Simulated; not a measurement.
# Gaps and forces of random alloy of the diamond Si-Ge line, x = 0.5 (64 atoms) up the ladder of functionals, part 3 of 4

What does exact exchange change in random alloy of the diamond Si-Ge line, x = 0.5 (64 atoms)?

Kohn-Sham DFT, PBE, PAW (set soft_2), plane waves.

The cell: 32 Ge and 32 Si. The host structure and its lattice constant were typed by rule, without a check against the phase diagram. Sampling is at Γ alone, for a cell whose shortest periodic width is 11 Å.

So far. Step 7 (Functional PBE0): Forces differ from the reference by 25 meV/Å r.m.s., 6.5 % of their size; the pressure by -2.3 GPa and the gap by +1.4 eV. It took 6.7 min and 26 cycles; the reference's time can't be set against it, since the two runs asked for unlike analyses. Step 8 (Functional PBEsol): Forces differ from the reference by 34 meV/Å r.m.s., 8.7 % of their size; the pressure by -2.4 GPa and the gap by -0.086 eV.

## Step 9: Functional B3LYP

B3LYP mixes in a fifth of exact exchange at all ranges, with LYP correlation.

This step: Kohn-Sham DFT, B3LYP, PAW (set soft_2), plane waves.

Contents of input.yaml:

```yaml
crystal:
  lattice:
    - [11.229, 0.0, 0.0]
    - [0.0, 11.229, 0.0]
    - [0.0, 0.0, 11.229]
  atoms:
    [... the 64 atom lines of step 2 ...]
kpoints:
  mp_grid: { grid: [1, 1, 1] }
hamiltonian:
  xc: b3lyp
scf:
  occupations: { method: fixed }
output:
  forces: true
  stress: true
  populations: true
  dos:
    method: { smearing: { sigma: 0.08 } }
    de: 0.1
    projected: { site_lists: { Ge: [Ge], Si: [Si] } }
  eigenvalues: true
```

Launch:

```
$ dft run input.yaml --threads 4 --pin off --max-ram 15872MiB --backend cpu --events-out ev --progress --plain --runs-dir out
```

Numbers of over 12 decimals in the logs are rounded to 6 here.

The program printed:

```text
[...]
Crystal: 64 atoms, lattice volume = 1415.870 Å³
Basis set: ecut = 420 eV, 27633 PW (Γ), exchange–correlation on 160×160×160 points (8 copies of the dense FFT grid, shifted against one another)
Bands: 352, of which v1, the nominal top of the filled ones, is band 288 counted from 1 (287 counted from 0)
Symmetry: 1 space group operations
[...]
k-points: 1
[...]
SCF iter   1: F=—  HF=-158137.369398 eV  |F-HF|=—  |Δ(HF+E_count)|=         —  Δρ=6.22e-3  dr2=8.91e-1  ethr=1.77e-3  ⟨swp⟩=14.0  Hψ=1620  notcnv=0
[...]
SCF iter   7: F=—  HF=-158137.004439 eV  |F-HF|=—  |Δ(HF+E_count)|=   6.41e-5  Δρ=4.18e-5  dr2=9.90e-5  ethr=1.47e-8  ⟨swp⟩=6.0  Hψ=938  notcnv=0
SCF iter   8: F=-158137.004440 eV  HF=-158137.004438 eV  |F-HF|=1.93e-6  |Δ(HF+E_count)|=   8.79e-7  Δρ=1.58e-5  dr2=2.72e-6  ethr=1.47e-8  ⟨swp⟩=4.0  Hψ=820  notcnv=0
SCF 1 stopped early in 8 iterations: F = -158137.004440 eV  dr2 = 2.72e-6
[...]
Frozen-core exchange: fock
SCF iter   1: F=—  HF=-158201.386088 eV  |F-HF|=—  |Δ(HF+E_count)|=         —  Δρ=7.07e-3  dr2=2.64e-1  ethr=4.72e-9  ⟨swp⟩=11.0  Hψ=2623  notcnv=0
[...]
SCF iter   7: F=—  HF=-158201.360826 eV  |F-HF|=—  |Δ(HF+E_count)|=   3.90e-3  Δρ=1.28e-4  dr2=2.65e-4  ethr=4.72e-9  ⟨swp⟩=6.0  Hψ=1458  notcnv=0
SCF iter   8: F=-158201.360757 eV  HF=-158201.360771 eV  |F-HF|=1.38e-5  |Δ(HF+E_count)|=   5.43e-5  Δρ=3.61e-5  dr2=3.35e-5  ethr=4.72e-9  ⟨swp⟩=4.0  Hψ=1025  notcnv=0
SCF 2 stopped early in 8 iterations: F = -158201.360757 eV  dr2 = 3.35e-5
[...]
hybrid outer 1: dexx = +1.795e-1 eV, tail = 3.94e-4 eV
Frozen-core exchange: fock
SCF iter   1: F=—  HF=-158201.363787 eV  |F-HF|=—  |Δ(HF+E_count)|=         —  Δρ=4.37e-5  dr2=3.41e-5  ethr=3.42e-7  ⟨swp⟩=5.0  Hψ=847  notcnv=0
[...]
SCF iter   7: F=—  HF=-158201.363799 eV  |F-HF|=—  |Δ(HF+E_count)|=   1.64e-8  Δρ=5.13e-7  dr2=1.79e-8  ethr=8.33e-12  ⟨swp⟩=5.0  Hψ=1065  notcnv=0
SCF iter   8: F=-158201.363799 eV  HF=-158201.363799 eV  |F-HF|=2.50e-9  |Δ(HF+E_count)|=   3.57e-8  Δρ=4.78e-7  dr2=5.39e-9  ethr=2.37e-12 (applied; sched 1.51e-12)  ⟨swp⟩=7.0  Hψ=948  notcnv=0  defer=18
SCF 3 converged in 8 iterations: F = -158201.363799 eV  dr2 = 5.39e-9
[...]
Free energy (F): -158201.363800 eV
Frozen-core exchange: fock
[...]
Internal energy: -158201.363800 eV  (E = F + TS)
E sigma→0 (E₀):  -158201.363800 eV
Fermi energy:    6.774300 eV
[...]
Σ components = -158201.363800   (vs F -158201.363800, Δ=-2.91e-11)
--- Forces (eV/Å), atoms counted from 1 ---
  atom   1  Ge    -1.26678947     0.23880979    -0.05817128
  atom   2  Ge     0.29803536     0.05410400     0.76023995
  atom   3  Si    -1.00295265     0.33629003    -0.34877858
  atom   4  Ge     0.29235033    -0.39180821     0.30036283
[...]
atom  64  Ge     0.26113889    -0.36654719    -0.28381464
  max |Σ_I F_I| component: 3.96e-4 eV/Å
--- Stress (GPa, compression-positive) ---
        0.541390       0.140473      -0.127350
        0.140473       0.543860       0.102633
       -0.127350       0.102633       0.540202
  P = ⅓ Tr σ = 0.5418 GPa (5.418 kbar)
--- Band table (eV) ---
[...]
--- Löwdin populations: 64 sites ---
  site symbol       q [e]
     0     Ge     14.0087
     1     Ge     13.9902
     2     Si      3.9231
[...]
63     Ge     14.0327
  spilling = 0.003504 (of n_electrons = 576.000000)
```

Elapsed: 5.7 min, on 4 threads of Arm Neoverse V1, shared host; peak memory 3.9 GiB.

Forces differ from the reference by 21 meV/Å r.m.s., 5.4 % of their size; the pressure by +0.55 GPa and the gap by +1.1 eV. It took 5.7 min and 24 cycles; the reference's time can't be set against it, since the two runs asked for unlike analyses.

## Step 10: Other settings

Changed here: scf.occupations.method = "methfessel_paxton" and scf.occupations.width = 0.1.

This step: Kohn-Sham DFT, PBE, PAW (set soft_2), plane waves.

input.yaml, the sections that differ from step 9:

```yaml
hamiltonian:
  xc: pbe
scf:
  occupations: { method: methfessel_paxton, width: 0.1 }
output:
  forces: true
  stress: true
  populations: true
  dos:
    method: { smearing: { sigma: 0.15 } }
    de: 0.1
    projected: { site_lists: { Ge: [Ge], Si: [Si] } }
  eigenvalues: true
# crystal, kpoints: as in step 9
```

The program printed:

```text
[...]
Crystal: 64 atoms, lattice volume = 1415.870 Å³
Basis set: ecut = 420 eV, 27633 PW (Γ), exchange–correlation on 160×160×160 points (8 copies of the dense FFT grid, shifted against one another)
Bands: 352, of which v1, the nominal top of the filled ones, is band 288 counted from 1 (287 counted from 0)
Symmetry: 1 space group operations
[...]
k-points: 1
[...]
SCF iter   1: F=—  HF=-157775.605532 eV  |F-HF|=—  |Δ(HF+E_count)|=         —  Δρ=2.03e-3  dr2=7.26e-2  ethr=1.77e-3  ⟨swp⟩=7.0  Hψ=1323  notcnv=0
[...]
SCF iter   7: F=—  HF=-157775.581008 eV  |F-HF|=—  |Δ(HF+E_count)|=   1.36e-6  S|Δr|=    0.00e0  Δρ=7.17e-6  dr2=5.40e-7  ethr=1.14e-9  ⟨swp⟩=2.0  Hψ=594  notcnv=0
SCF iter   8: F=-157775.581008 eV  HF=-157775.581008 eV  |F-HF|=1.07e-7  |Δ(HF+E_count)|=   4.66e-7  S|Δr|=    0.00e0  Δρ=2.57e-6  dr2=6.80e-8  ethr=1.74e-11  ⟨swp⟩=12.0  Hψ=1674  notcnv=0
WARN: on these k-points the computed levels leave a gap of 0.4674 eV at the electron count, 4.7 widths of the methfessel_paxton smearing (0.1000 eV); against the step filling of these same bands (every level under the gap full, every level over it empty) smearing changes F+E_penalty+E_count by +0.211 meV and its σ→0 estimate by -0.415 meV; [...]
SCF 1 converged in 8 iterations: F = -157775.581008 eV  dr2 = 6.80e-8
[...]
SCF converged after 8 iterations
[...]
Free energy (F): -157775.581008 eV
[...]
Internal energy: -157775.583512 eV  (E = F + TS)
E sigma→0 (E₀):  -157775.581634 eV
Entropy (-TS):   0.002504 eV (0.039 meV/atom)
Fermi energy:    7.381847 eV
Step filling:    the computed levels leave a gap of 0.4674 eV = 4.7 smearing widths at the electron count; against every level under it full and every level over it empty, smearing changes F+E_penalty+E_count by +0.211 meV and its σ→0 estimate by -0.415 meV
[...]
Σ components = -157775.581008   (vs F -157775.581008, Δ=0.00e0)
--- Forces (eV/Å), atoms counted from 1 ---
  atom   1  Ge    -1.21200659     0.22911218    -0.04934071
  atom   2  Ge     0.27687409     0.06518866     0.71654164
  atom   3  Si    -0.94259611     0.30209552    -0.33106107
  atom   4  Ge     0.27805195    -0.37189153     0.26348988
[...]
atom  64  Ge     0.24753351    -0.34248216    -0.26984079
  max |Σ_I F_I| component: 2.25e-5 eV/Å
--- Stress (GPa, compression-positive) ---
       -0.011866       0.141774      -0.127360
        0.141774      -0.011558       0.105749
       -0.127360       0.105749      -0.013248
  P = ⅓ Tr σ = -0.0122 GPa (-0.122 kbar)
--- Band table (eV) ---
[...]
--- Löwdin populations: 64 sites ---
  site symbol       q [e]
     0     Ge     14.0081
     1     Ge     13.9877
     2     Si      3.9322
[...]
63     Ge     14.0309
  spilling = 0.003030 (of n_electrons = 576.000000)
```

Run time: 19 s. Hardware: 4 threads; peak memory 1.7 GiB; 74 s of CPU time.

Notices of the run: smearing energy in gap.

Forces differ from the reference by 0.52 meV/Å r.m.s., 0.13 % of their size.

## Step 11: The ladder side by side

Each row is set against the plane-wave reference (Kohn-Sham DFT, PBE, PAW (set soft_2), plane waves; r.m.s. force component 0.385 eV/Å). Energies are set beside the reference only for runs with its functional, potentials and electron count. Times are for 4 threads of Arm Neoverse V1, shared host. The reference's time includes grids, which some other runs skip.

| run | Δ force, r.m.s. (meV/Å) | share of r.m.s. force (%) | Δ energy (meV/atom) | Δ pressure (GPa) | Δ gap (eV) | cycles | time | host memory (GiB) |
| --- | --- | --- | --- | --- | --- | --- | --- | --- |
| reference | - | - | - | - | - | 8 | 21 s | 1.7 |
| functional HSE06 | 23.1 | 6.00 | - | -2.06 | 0.689 | 26 | 6.5 min | 4.0 |
| functional r2SCAN (500 eV) | 29.2 | 7.57 | - | -2.24 | 0.257 | 8 | 52 s | 4.1 |
| functional LDA | 53.3 | 13.8 | - | -4.12 | -0.145 | 8 | 18 s | 1.6 |
| functional HSE06, support functions | 23.0 | 5.97 | - | -2.06 | 0.689 | 12 | 18 min | 11 |
| functional PBE0 | 24.9 | 6.47 | - | -2.27 | 1.36 | 26 | 6.7 min | 4.0 |
| functional PBEsol | 33.6 | 8.72 | - | -2.37 | -0.0862 | 8 | 18 s | 1.7 |
| functional B3LYP | 20.8 | 5.38 | - | 0.553 | 1.14 | 24 | 5.7 min | 3.9 |
| scf.occupations.method = "methfessel_paxton" and scf.occupations.width = 0.1 | 0.517 | 0.134 | 0.0033 | -0.0012 | -2.0e-4 | 8 | 19 s | 1.7 |

## Step 12: What the reference run shows

The comparisons rest on this run, so its electronic structure is set out here.

Length of the force by element:

| element | coordination | atoms | mean length of the force (eV/Å) | spread | least | most |
| --- | --- | --- | --- | --- | --- | --- |
| Ge | all | 32 | 0.590 | 0.235 | 0.103 | 1.23 |
| Si | all | 32 | 0.636 | 0.290 | 0.184 | 1.39 |

Löwdin charges by element (they lack the spilled electrons, 0.027 e an atom on average):

| element | coordination | atoms | mean charge (e) | spread | least | most |
| --- | --- | --- | --- | --- | --- | --- |
| Ge | all | 32 | -0.0067 | 0.0188 | -0.0368 | 0.0348 |
| Si | all | 32 | 0.0612 | 0.0193 | 0.0237 | 0.100 |

Charge against the make-up of the first shell:

| Si neighbours of Ge | atoms | mean charge (e) |
| --- | --- | --- |
| 0 | 3 | 0.031 |
| 1 | 8 | 0.01 |
| 2 | 13 | -0.011 |
| 3 | 8 | -0.03 |

Density of states as counts of states in windows of 1 eV (from the Fermi level), total and the larger projections:

| from (eV) | to (eV) | total | Si p | Ge p | Si s | Ge s |
| --- | --- | --- | --- | --- | --- | --- |
| -10 | -9 | 7.1 | 0.8 | 1.0 | 3.9 | 1.4 |
| -9 | -8 | 29.0 | 5.0 | 5.4 | 8.3 | 10.3 |
| -8 | -7 | 14.6 | 3.9 | 3.7 | 5.2 | 1.7 |
| -7 | -6 | 10.0 | 2.6 | 2.3 | 1.9 | 3.2 |
| -6 | -5 | 14.3 | 3.5 | 3.7 | 4.8 | 2.2 |
| -5 | -4 | 10.7 | 2.7 | 2.5 | 3.0 | 2.5 |
| -4 | -3 | 50.5 | 24.1 | 23.8 | 1.4 | 0.9 |
| -3 | -2 | 17.7 | 9.2 | 8.4 | 0.0 | 0.0 |
| -2 | -1 | 57.0 | 28.3 | 28.2 | 0.0 | 0.0 |
| -1 | 0 | 4.4 | 1.9 | 2.3 | 0.0 | 0.0 |
| 0 | 1 | 25.8 | 7.5 | 6.2 | 4.3 | 5.4 |
| 1 | 2 | 13.7 | 4.5 | 3.7 | 2.7 | 2.1 |
| 2 | 3 | 36.3 | 11.9 | 11.0 | 4.3 | 3.8 |
| 3 | 4 | 17.8 | 6.9 | 6.5 | 0.4 | 0.2 |

The curve was stored every 0.10 eV, coarse against its broadening of 0.08 eV, so these counts are rough.

With fixed occupations the program's Fermi level is the highest filled level.

Between -25 and -10 eV lie 359 more states.

The levels nearest the highest filled one (over half full), pooled over k-points and spins:

| level less the highest filled one (eV) | occupation |
| --- | --- |
| -1.30 | 2 |
| -1.27 | 2 |
| -1.24 | 2 |
| -0.0677 | 2 |
| -0.0628 | 2 |
| 0 | 2 |
| 0.468 | 0 |
| 0.581 | 0 |
| 0.613 | 0 |
| 0.647 | 0 |
| 0.662 | 0 |
| 0.719 | 0 |

Electrostatic potential energy in the ac plane at fractional y = 0.000, with atoms of Ge and Si within 0.2 Å of it. With pseudopotentials it is smooth inside the atoms' cores, unlike the true potential.

Ten even steps from '_' (-37 eV) to '@' (10 eV), each cell a mean:
```
__::++%%@@@@@@@@@@@@@@@@@@##--____..**%%@@@@@@@@@@@@@@@@@@##==..
==**##@@@@@@@@@@@@@@@@@@@@%%##++==**%%@@@@@@@@@@@@@@@@@@@@@@##++
%%@@@@@@@@@@@@@@@@@@@@@@@@@@@@@@@@@@@@@@@@@@@@@@@@@@@@@@@@@@@@@@
@@@@@@@@@@@@%%%%##%%@@@@@@@@@@@@@@@@@@@@@@@@%%####%%@@@@@@@@@@@@
@@@@@@@@@@%%++::..--##@@@@@@@@@@@@@@@@@@@@%%++----==##@@@@@@@@@@
@@@@@@@@@@##..______++%%@@@@@@@@@@@@@@@@@@**--____..++%%@@@@@@@@
@@@@@@@@@@##--____..**%%@@@@@@@@@@@@@@@@@@##--....::++%%@@@@@@@@
@@@@@@@@@@@@##++++##%%@@@@@@@@@@@@@@@@@@@@%%##++++**%%@@@@@@@@@@
@@@@@@@@@@@@@@@@@@@@@@@@@@@@@@@@@@@@@@@@@@@@@@@@@@@@@@@@@@@@@@@@
%%%%@@@@@@@@@@@@@@@@@@@@@@@@%%####%%@@@@@@@@@@@@@@@@@@@@@@@@%%%%
::--##@@@@@@@@@@@@@@@@@@@@%%++--::==##@@@@@@@@@@@@@@@@@@@@%%**::
____==%%@@@@@@@@@@@@@@@@@@##--____..==%%@@@@@@@@@@@@@@@@@@##::__
____++%%@@@@@@@@@@@@@@@@@@##==....::++%%@@@@@@@@@@@@@@@@@@%%--__
==**%%@@@@@@@@@@@@@@@@@@@@@@##++++**%%@@@@@@@@@@@@@@@@@@@@@@##++
@@@@@@@@@@@@@@@@@@@@@@@@@@@@@@@@@@@@@@@@@@@@@@@@@@@@@@@@@@@@@@@@
@@@@@@@@@@@@%%%%##%%@@@@@@@@@@@@@@@@@@@@@@@@%%%%%%%%@@@@@@@@@@@@
@@@@@@@@@@%%++--::==##@@@@@@@@@@@@@@@@@@@@%%**----==##@@@@@@@@@@
@@@@@@@@@@##--____..++%%@@@@@@@@@@@@@@@@@@##--____..==%%@@@@@@@@
@@@@@@@@@@##==....::++%%@@@@@@@@@@@@@@@@@@##--..__::++%%@@@@@@@@
@@@@@@@@@@@@##++++**%%@@@@@@@@@@@@@@@@@@@@%%##++==**%%@@@@@@@@@@
@@@@@@@@@@@@@@@@@@@@@@@@@@@@@@@@@@@@@@@@@@@@@@%%%%@@@@@@@@@@@@@@
##%%@@@@@@@@@@@@@@@@@@@@@@@@%%%%%%%%@@@@@@@@@@@@@@@@@@@@@@@@%%%%
--==**%%@@@@@@@@@@@@@@@@@@%%**::::==##@@@@@@@@@@@@@@@@@@@@%%**--
__..==%%@@@@@@@@@@@@@@@@@@##::______++%%@@@@@@@@@@@@@@@@@@##--..
```
Columns run along a (11.2 Å; values clipped at the 3rd and 97th percentile), rows up along c (11.2 Å). Atoms in or near the plane, at fractional coordinates: Ge at (0.00, 0.00), Ge at (0.25, 0.25), Si at (0.00, 0.50), Si at (0.25, 0.75), Si at (0.50, 0.00), Ge at (0.75, 0.25), Ge at (0.50, 0.50), Ge at (0.75, 0.75).

(Part 3 of 4 ends here.)

[Logs are printed without paths, hosts, clocks, repeated set-up lines and the standing remarks that a program may print on its own settings, such as how far it seeks lower states.]

[Hosts, paths, dates, database ids (printed as entryN), source tags and the programs' standing remarks are cut or masked in the printed files.]
